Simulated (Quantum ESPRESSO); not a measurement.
# 1T-MnCl2, 1 layer: solver and mixing choices, part 3 of 5

Aim: which eigensolver and mixing brings 1T-MnCl2, 1 layer to self-consistency fastest, and whether the result stays the same.

Quantum ESPRESSO 7.5; plane-wave DFT, PBE, PseudoDojo norm-conserving pseudopotentials.

So far. Step 4 (SCF with pw.x: david, plain mixing, beta 0.7, history 8): Counted from each run's own zero (the Fermi level), the vacuum level differs from the first run's by -1 meV. Step 5 (Ground state: david, TF mixing, beta 0.4, history 8): Counted from each run's own zero (the Fermi level), the vacuum level differs from the first run's by +0 meV.

**6. Ground state: david, local-TF mixing, beta 0.7, history 8**

Input file c4.in:

```
&control
  prefix = 'c4'
  outdir = './out'
  pseudo_dir = './pseudo'
  calculation = 'scf'
  tprnfor = .true.
/
&system
  ibrav = 0
  nat = 3
  ntyp = 2
  ecutwfc = 84
  ecutrho = 336
  occupations = 'smearing'
  smearing = 'fd'
  degauss = 0.004
  assume_isolated = 'esm'
  esm_bc = 'bc1'
  nspin = 2
  starting_magnetization(2) = 0.67
/
&electrons
  conv_thr = 1e-07
  mixing_beta = 0.7
  electron_maxstep = 80
  mixing_mode = 'local-TF'
  diagonalization = 'david'
  mixing_ndim = 8
/
ATOMIC_SPECIES
  Cl  35.4500  Cl.dojo-sr-pbe-0.4.1-standard.upf
  Mn  54.9380  Mn.dojo-sr-pbe-0.4.1-standard.upf
CELL_PARAMETERS angstrom
  3.72000000000000 0.00000000000000 0.00000000000000
  -1.86000000000000 3.22161450207811 0.00000000000000
  0.00000000000000 0.00000000000000 18.95873454046228
ATOMIC_POSITIONS crystal
  Cl  0.666666666667 0.333333333333 -0.051657839722
  Mn  0.000000000000 0.000000000000 0.000000000000
  Cl  0.333333333333 0.666666666667 0.051657839722
K_POINTS automatic
  6 6 1 0 0 0
```

Run with:

```sh
$ OMP_NUM_THREADS=1 mpirun -n 4 pw.x -nk 2 -in c4.in > c4.out
```

What it wrote:

```text
[banner, memory and clock lines left out]
Program PWSCF v.7.5 starts
[...]
Message from routine setup:
[...]
number of electrons       =        29.00
     number of Kohn-Sham states=           19
     kinetic-energy cutoff     =      84.0000  Ry
     charge density cutoff     =     336.0000  Ry
[...]
number of k points=     7  Fermi-Dirac smearing, width (Ry)=  0.0040
[...]
Dense  grid:   159731 G-vectors     FFT dimensions: (  45,  45, 216)
[...]
negative rho (up, down):  1.663E-05 1.013E-05
     Starting wfcs are   18 randomized atomic wfcs +    1 random wfcs
[...]
negative rho (up, down):  6.217E-05 6.267E-05
[...]
estimated scf accuracy    <       0.84772150 Ry
     total magnetization       =     5.00 Bohr mag/cell
     absolute magnetization    =     5.00 Bohr mag/cell
[...]
estimated scf accuracy    <       0.10842592 Ry
     total magnetization       =     5.00 Bohr mag/cell
     absolute magnetization    =     5.00 Bohr mag/cell
[...]
estimated scf accuracy    <       0.01643002 Ry
     total magnetization       =     5.00 Bohr mag/cell
     absolute magnetization    =     5.00 Bohr mag/cell
[...]
estimated scf accuracy    <       0.01530882 Ry
     total magnetization       =     5.00 Bohr mag/cell
     absolute magnetization    =     5.00 Bohr mag/cell
[...]
estimated scf accuracy    <       0.00755631 Ry
     total magnetization       =     5.00 Bohr mag/cell
     absolute magnetization    =     5.00 Bohr mag/cell
[...]
estimated scf accuracy    <       0.00905575 Ry
     total magnetization       =     5.00 Bohr mag/cell
     absolute magnetization    =     5.00 Bohr mag/cell
[...]
estimated scf accuracy    <       0.00155094 Ry
     total magnetization       =     5.00 Bohr mag/cell
     absolute magnetization    =     5.00 Bohr mag/cell
[...]
estimated scf accuracy    <       0.00400772 Ry
     total magnetization       =     5.00 Bohr mag/cell
     absolute magnetization    =     5.00 Bohr mag/cell
[...]
estimated scf accuracy    <       0.00283724 Ry
     total magnetization       =     5.00 Bohr mag/cell
     absolute magnetization    =     5.00 Bohr mag/cell
[...]
estimated scf accuracy    <       0.00095063 Ry
     total magnetization       =     5.00 Bohr mag/cell
     absolute magnetization    =     5.00 Bohr mag/cell
[...]
negative rho (up, down):  1.019E-04 1.259E-04
[...]
estimated scf accuracy    <       0.00042217 Ry
     total magnetization       =     5.00 Bohr mag/cell
     absolute magnetization    =     5.00 Bohr mag/cell
[...]
negative rho (up, down):  4.008E-05 5.877E-05
[...]
estimated scf accuracy    <       0.00018234 Ry
     total magnetization       =     5.00 Bohr mag/cell
     absolute magnetization    =     5.00 Bohr mag/cell
[...]
negative rho (up, down):  1.398E-08 4.316E-08
[...]
estimated scf accuracy    <       0.00015758 Ry
     total magnetization       =     5.00 Bohr mag/cell
     absolute magnetization    =     5.00 Bohr mag/cell
[...]
negative rho (up, down):  1.230E-05 1.657E-05
[...]
estimated scf accuracy    <       0.00000723 Ry
     total magnetization       =     5.00 Bohr mag/cell
     absolute magnetization    =     5.00 Bohr mag/cell
[...]
negative rho (up, down):  4.383E-06 6.989E-06
[...]
estimated scf accuracy    <       0.00000662 Ry
     total magnetization       =     5.00 Bohr mag/cell
     absolute magnetization    =     5.00 Bohr mag/cell
[...]
negative rho (up, down):  3.439E-06 3.625E-06
[...]
estimated scf accuracy    <       0.00000829 Ry
     total magnetization       =     5.00 Bohr mag/cell
     absolute magnetization    =     5.00 Bohr mag/cell
[...]
negative rho (up, down):  1.010E-06 1.202E-06
[...]
estimated scf accuracy    <       0.00000077 Ry
     total magnetization       =     5.00 Bohr mag/cell
     absolute magnetization    =     5.00 Bohr mag/cell
[...]
negative rho (up, down):  6.807E-07 9.041E-07
[...]
estimated scf accuracy    <       0.00000049 Ry
     total magnetization       =     5.00 Bohr mag/cell
     absolute magnetization    =     5.00 Bohr mag/cell
[...]
estimated scf accuracy    <       0.00000057 Ry
     total magnetization       =     5.00 Bohr mag/cell
     absolute magnetization    =     5.00 Bohr mag/cell
[...]
negative rho (up, down):  2.497E-10 8.329E-08
[...]
estimated scf accuracy    <       0.00000037 Ry
     total magnetization       =     5.00 Bohr mag/cell
     absolute magnetization    =     5.00 Bohr mag/cell
[...]
negative rho (up, down):  2.108E-09 1.604E-07
[...]
estimated scf accuracy    <       0.00000016 Ry
     total magnetization       =     5.00 Bohr mag/cell
     absolute magnetization    =     5.00 Bohr mag/cell
[...]
estimated scf accuracy    <       0.00000011 Ry
     total magnetization       =     5.00 Bohr mag/cell
     absolute magnetization    =     5.00 Bohr mag/cell
[...]
the Fermi energy is    -4.5429 ev
!    total energy              =    -283.59328496 Ry
     estimated scf accuracy    <       0.00000009 Ry
     smearing contrib. (-TS)   =      -0.00000024 Ry
     internal energy E=F+TS    =    -283.59328473 Ry
[...]
one-electron contribution =     313.93133739 Ry
     hartree contribution      =    -159.28213981 Ry
     xc contribution           =     -55.01408880 Ry
     ewald contribution        =    -383.22839350 Ry
     total magnetization       =     5.00 Bohr mag/cell
     absolute magnetization    =     5.00 Bohr mag/cell
     convergence has been achieved in  23 iterations
[...]
Total force =     0.180362     Total SCF correction =     0.000783
[...]
```

The job ended after 1.9 min (4 MPI ranks of Intel Xeon Platinum 8259CL at 2.50GHz (Skylake/Cascade Lake), shared host; peak memory 0.69 GiB).

This step gave:

| Property | Result |
| --- | --- |
| Fermi energy | -4.543 eV |
| vacuum line at the lower end of the cell, over the Fermi level | 4.543 eV |
| vacuum line at the upper end of the cell, over the Fermi level | 4.543 eV |

The program's own clock; routines nest. Time by routine:

```
     routine  wall time (s)  calls
       PWSCF          112.6      1
   electrons          110.2      1
     c_bands          75.15     23
     cegterg          66.16    161
       h_psi          58.83   1300
        fftw          54.89  23939
    vloc_psi          53.52   1300
     mix_rho          19.08     23
    sum_band           10.3     23
        ffts           9.01   2610
    v_of_rho           5.15     24
      calbec           2.88   1328
h_psi:calbec           2.78   1300
  add_vuspsi           2.27   1300
```

Counted from each run's own zero (the Fermi level), the vacuum level differs from the first run's by -1 meV.

**7. SCF with pw.x: david, local-TF mixing, beta 0.2, history 8**

c5.in, as its differences from the input of step 6:

```diff
@@ -1,3 +1,3 @@
 &control
-  prefix = 'c4'
+  prefix = 'c5'
   outdir = './out'
@@ -23,3 +23,3 @@
   conv_thr = 1e-07
-  mixing_beta = 0.7
+  mixing_beta = 0.2
   electron_maxstep = 80
```

Run with:

```sh
$ OMP_NUM_THREADS=1 mpirun -n 4 pw.x -nk 2 -in c5.in > c5.out
```

What it wrote:

```text
[banner, memory and clock lines left out]
Program PWSCF v.7.5 starts
[...]
Message from routine setup:
[...]
number of electrons       =        29.00
     number of Kohn-Sham states=           19
     kinetic-energy cutoff     =      84.0000  Ry
     charge density cutoff     =     336.0000  Ry
[...]
number of k points=     7  Fermi-Dirac smearing, width (Ry)=  0.0040
[...]
Dense  grid:   159731 G-vectors     FFT dimensions: (  45,  45, 216)
[...]
negative rho (up, down):  1.663E-05 1.013E-05
     Starting wfcs are   18 randomized atomic wfcs +    1 random wfcs
[...]
negative rho (up, down):  2.093E-05 1.966E-05
[...]
estimated scf accuracy    <       0.84772150 Ry
     total magnetization       =     5.00 Bohr mag/cell
     absolute magnetization    =     5.00 Bohr mag/cell
[...]
negative rho (up, down):  1.248E-05 1.272E-05
[...]
estimated scf accuracy    <       0.55566793 Ry
     total magnetization       =     5.00 Bohr mag/cell
     absolute magnetization    =     5.00 Bohr mag/cell
[...]
negative rho (up, down):  1.072E-08 1.127E-08
[...]
estimated scf accuracy    <       0.01600528 Ry
     total magnetization       =     5.00 Bohr mag/cell
     absolute magnetization    =     5.00 Bohr mag/cell
[...]
negative rho (up, down):  3.303E-08 3.420E-08
[...]
estimated scf accuracy    <       0.02450418 Ry
     total magnetization       =     5.00 Bohr mag/cell
     absolute magnetization    =     5.00 Bohr mag/cell
[...]
negative rho (up, down):  1.345E-03 1.340E-03
[...]
estimated scf accuracy    <       0.02317244 Ry
     total magnetization       =     5.00 Bohr mag/cell
     absolute magnetization    =     5.00 Bohr mag/cell
[...]
negative rho (up, down):  4.156E-04 4.133E-04
[...]
estimated scf accuracy    <       0.06139764 Ry
     total magnetization       =     5.00 Bohr mag/cell
     absolute magnetization    =     5.00 Bohr mag/cell
[...]
estimated scf accuracy    <       0.03091572 Ry
     total magnetization       =     5.00 Bohr mag/cell
     absolute magnetization    =     5.00 Bohr mag/cell
[...]
estimated scf accuracy    <       0.00328638 Ry
     total magnetization       =     5.00 Bohr mag/cell
     absolute magnetization    =     5.00 Bohr mag/cell
[...]
estimated scf accuracy    <       0.00130483 Ry
     total magnetization       =     5.00 Bohr mag/cell
     absolute magnetization    =     5.00 Bohr mag/cell
[...]
estimated scf accuracy    <       0.00281437 Ry
     total magnetization       =     5.00 Bohr mag/cell
     absolute magnetization    =     5.00 Bohr mag/cell
[...]
estimated scf accuracy    <       0.00037009 Ry
     total magnetization       =     5.00 Bohr mag/cell
     absolute magnetization    =     5.00 Bohr mag/cell
[...]
estimated scf accuracy    <       0.00058415 Ry
     total magnetization       =     5.00 Bohr mag/cell
     absolute magnetization    =     5.00 Bohr mag/cell
[...]
negative rho (up, down):  1.411E-04 2.136E-04
[...]
estimated scf accuracy    <       0.00033083 Ry
     total magnetization       =     5.00 Bohr mag/cell
     absolute magnetization    =     5.00 Bohr mag/cell
[...]
negative rho (up, down):  5.882E-05 1.097E-04
[...]
estimated scf accuracy    <       0.00186403 Ry
     total magnetization       =     5.00 Bohr mag/cell
     absolute magnetization    =     5.00 Bohr mag/cell
[...]
negative rho (up, down):  4.253E-07 1.020E-05
[...]
estimated scf accuracy    <       0.00079142 Ry
     total magnetization       =     5.00 Bohr mag/cell
     absolute magnetization    =     5.00 Bohr mag/cell
[...]
negative rho (up, down):  1.631E-04 2.398E-04
[...]
estimated scf accuracy    <       0.00033656 Ry
     total magnetization       =     5.00 Bohr mag/cell
     absolute magnetization    =     5.00 Bohr mag/cell
[...]
negative rho (up, down):  2.157E-04 2.685E-04
[...]
estimated scf accuracy    <       0.00023067 Ry
     total magnetization       =     5.00 Bohr mag/cell
     absolute magnetization    =     5.00 Bohr mag/cell
[...]
negative rho (up, down):  2.205E-04 2.788E-04
[...]
estimated scf accuracy    <       0.00005639 Ry
     total magnetization       =     5.00 Bohr mag/cell
     absolute magnetization    =     5.00 Bohr mag/cell
[...]
negative rho (up, down):  2.883E-04 3.380E-04
[...]
estimated scf accuracy    <       0.00009635 Ry
     total magnetization       =     5.00 Bohr mag/cell
     absolute magnetization    =     5.00 Bohr mag/cell
[...]
negative rho (up, down):  4.509E-04 4.908E-04
[...]
estimated scf accuracy    <       0.00072160 Ry
     total magnetization       =     5.00 Bohr mag/cell
     absolute magnetization    =     5.00 Bohr mag/cell
[...]
negative rho (up, down):  3.583E-04 3.925E-04
[...]
estimated scf accuracy    <       0.00020106 Ry
     total magnetization       =     5.00 Bohr mag/cell
     absolute magnetization    =     5.00 Bohr mag/cell
[...]
negative rho (up, down):  4.050E-04 4.434E-04
[...]
estimated scf accuracy    <       0.00002195 Ry
     total magnetization       =     5.00 Bohr mag/cell
     absolute magnetization    =     5.00 Bohr mag/cell
[...]
negative rho (up, down):  3.664E-04 4.012E-04
[...]
estimated scf accuracy    <       0.00003199 Ry
     total magnetization       =     5.00 Bohr mag/cell
     absolute magnetization    =     5.00 Bohr mag/cell
[...]
negative rho (up, down):  3.635E-04 3.970E-04
[...]
estimated scf accuracy    <       0.00002190 Ry
     total magnetization       =     5.00 Bohr mag/cell
     absolute magnetization    =     5.00 Bohr mag/cell
[...]
negative rho (up, down):  2.559E-04 2.833E-04
[...]
estimated scf accuracy    <       0.00001510 Ry
     total magnetization       =     5.00 Bohr mag/cell
     absolute magnetization    =     5.00 Bohr mag/cell
[...]
negative rho (up, down):  3.292E-05 5.095E-05
[...]
estimated scf accuracy    <       0.00001654 Ry
     total magnetization       =     5.00 Bohr mag/cell
     absolute magnetization    =     5.00 Bohr mag/cell
[...]
negative rho (up, down):  1.075E-06 7.238E-06
[...]
estimated scf accuracy    <       0.00002152 Ry
     total magnetization       =     5.00 Bohr mag/cell
     absolute magnetization    =     5.00 Bohr mag/cell
[...]
negative rho (up, down):  7.309E-05 8.109E-05
[...]
estimated scf accuracy    <       0.00001057 Ry
     total magnetization       =     5.00 Bohr mag/cell
     absolute magnetization    =     5.00 Bohr mag/cell
[...]
negative rho (up, down):  6.316E-05 6.904E-05
[...]
estimated scf accuracy    <       0.00004446 Ry
     total magnetization       =     5.00 Bohr mag/cell
     absolute magnetization    =     5.00 Bohr mag/cell
[...]
negative rho (up, down):  1.752E-05 1.934E-05
[...]
estimated scf accuracy    <       0.00003059 Ry
     total magnetization       =     5.00 Bohr mag/cell
     absolute magnetization    =     5.00 Bohr mag/cell
[...]
negative rho (up, down):  6.374E-06 9.470E-06
[...]
estimated scf accuracy    <       0.00000627 Ry
     total magnetization       =     5.00 Bohr mag/cell
     absolute magnetization    =     5.00 Bohr mag/cell
[...]
negative rho (up, down):  2.796E-06 4.073E-06
[...]
estimated scf accuracy    <       0.00000386 Ry
     total magnetization       =     5.00 Bohr mag/cell
     absolute magnetization    =     5.00 Bohr mag/cell
[...]
negative rho (up, down):  2.815E-06 3.869E-06
[...]
estimated scf accuracy    <       0.00000355 Ry
     total magnetization       =     5.00 Bohr mag/cell
     absolute magnetization    =     5.00 Bohr mag/cell
[...]
negative rho (up, down):  1.449E-08 2.333E-08
[...]
estimated scf accuracy    <       0.00000284 Ry
     total magnetization       =     5.00 Bohr mag/cell
     absolute magnetization    =     5.00 Bohr mag/cell
[...]
negative rho (up, down):  8.389E-06 1.010E-05
[...]
estimated scf accuracy    <       0.00000020 Ry
     total magnetization       =     5.00 Bohr mag/cell
     absolute magnetization    =     5.00 Bohr mag/cell
[...]
negative rho (up, down):  8.288E-06 1.075E-05
[...]
estimated scf accuracy    <       0.00000024 Ry
     total magnetization       =     5.00 Bohr mag/cell
     absolute magnetization    =     5.00 Bohr mag/cell
[...]
the Fermi energy is    -4.5435 ev
!    total energy              =    -283.59328502 Ry
     estimated scf accuracy    <       0.00000004 Ry
     smearing contrib. (-TS)   =      -0.00000024 Ry
     internal energy E=F+TS    =    -283.59328478 Ry
[...]
one-electron contribution =     313.92858445 Ry
     hartree contribution      =    -159.27964419 Ry
     xc contribution           =     -55.01383153 Ry
     ewald contribution        =    -383.22839350 Ry
     total magnetization       =     5.00 Bohr mag/cell
     absolute magnetization    =     5.00 Bohr mag/cell
     convergence has been achieved in  37 iterations
[...]
Total force =     0.180265     Total SCF correction =     0.000381
[...]
```

Run time: 2.9 min. Hardware: 4 MPI ranks; peak memory 0.74 GiB; 12 min of CPU time.

This step gave:

| Quantity | Value |
| --- | --- |
| site moments | 0.1487, 4.166, 0.1487 μB |

The program's own clock; routines nest. Time by routine:

| routine | wall time (s) | calls |
| --- | --- | --- |
| PWSCF | 175.5 | 1 |
| electrons | 173.1 | 1 |
| c_bands | 115.8 | 37 |
| cegterg | 105.9 | 259 |
| h_psi | 94.22 | 1824 |
| fftw | 88.02 | 38107 |
| vloc_psi | 85.99 | 1824 |
| mix_rho | 31.5 | 37 |
| sum_band | 16.47 | 37 |
| ffts | 14.96 | 4258 |
| v_of_rho | 8.21 | 38 |
| calbec | 4.43 | 1852 |
| h_psi:calbec | 4.34 | 1824 |
| add_vuspsi | 3.47 | 1824 |

Counted from each run's own zero (the Fermi level), the vacuum level differs from the first run's by -0 meV.

(Part 3 of 5 ends here.)

[Logs are printed without paths, hosts, clocks, repeated set-up lines and the standing remarks that a program may print on its own settings, such as how far it seeks lower states.]

[Hosts, paths, dates, database ids (printed as entryN), source tags and the programs' standing remarks are cut or masked in the printed files.]

[Maps of the electrostatic potential energy from the unnamed code leave out the sawtooth potential of an applied field or a dipole correction, so their vacuum need not be flat; planar profiles and work functions include it.]
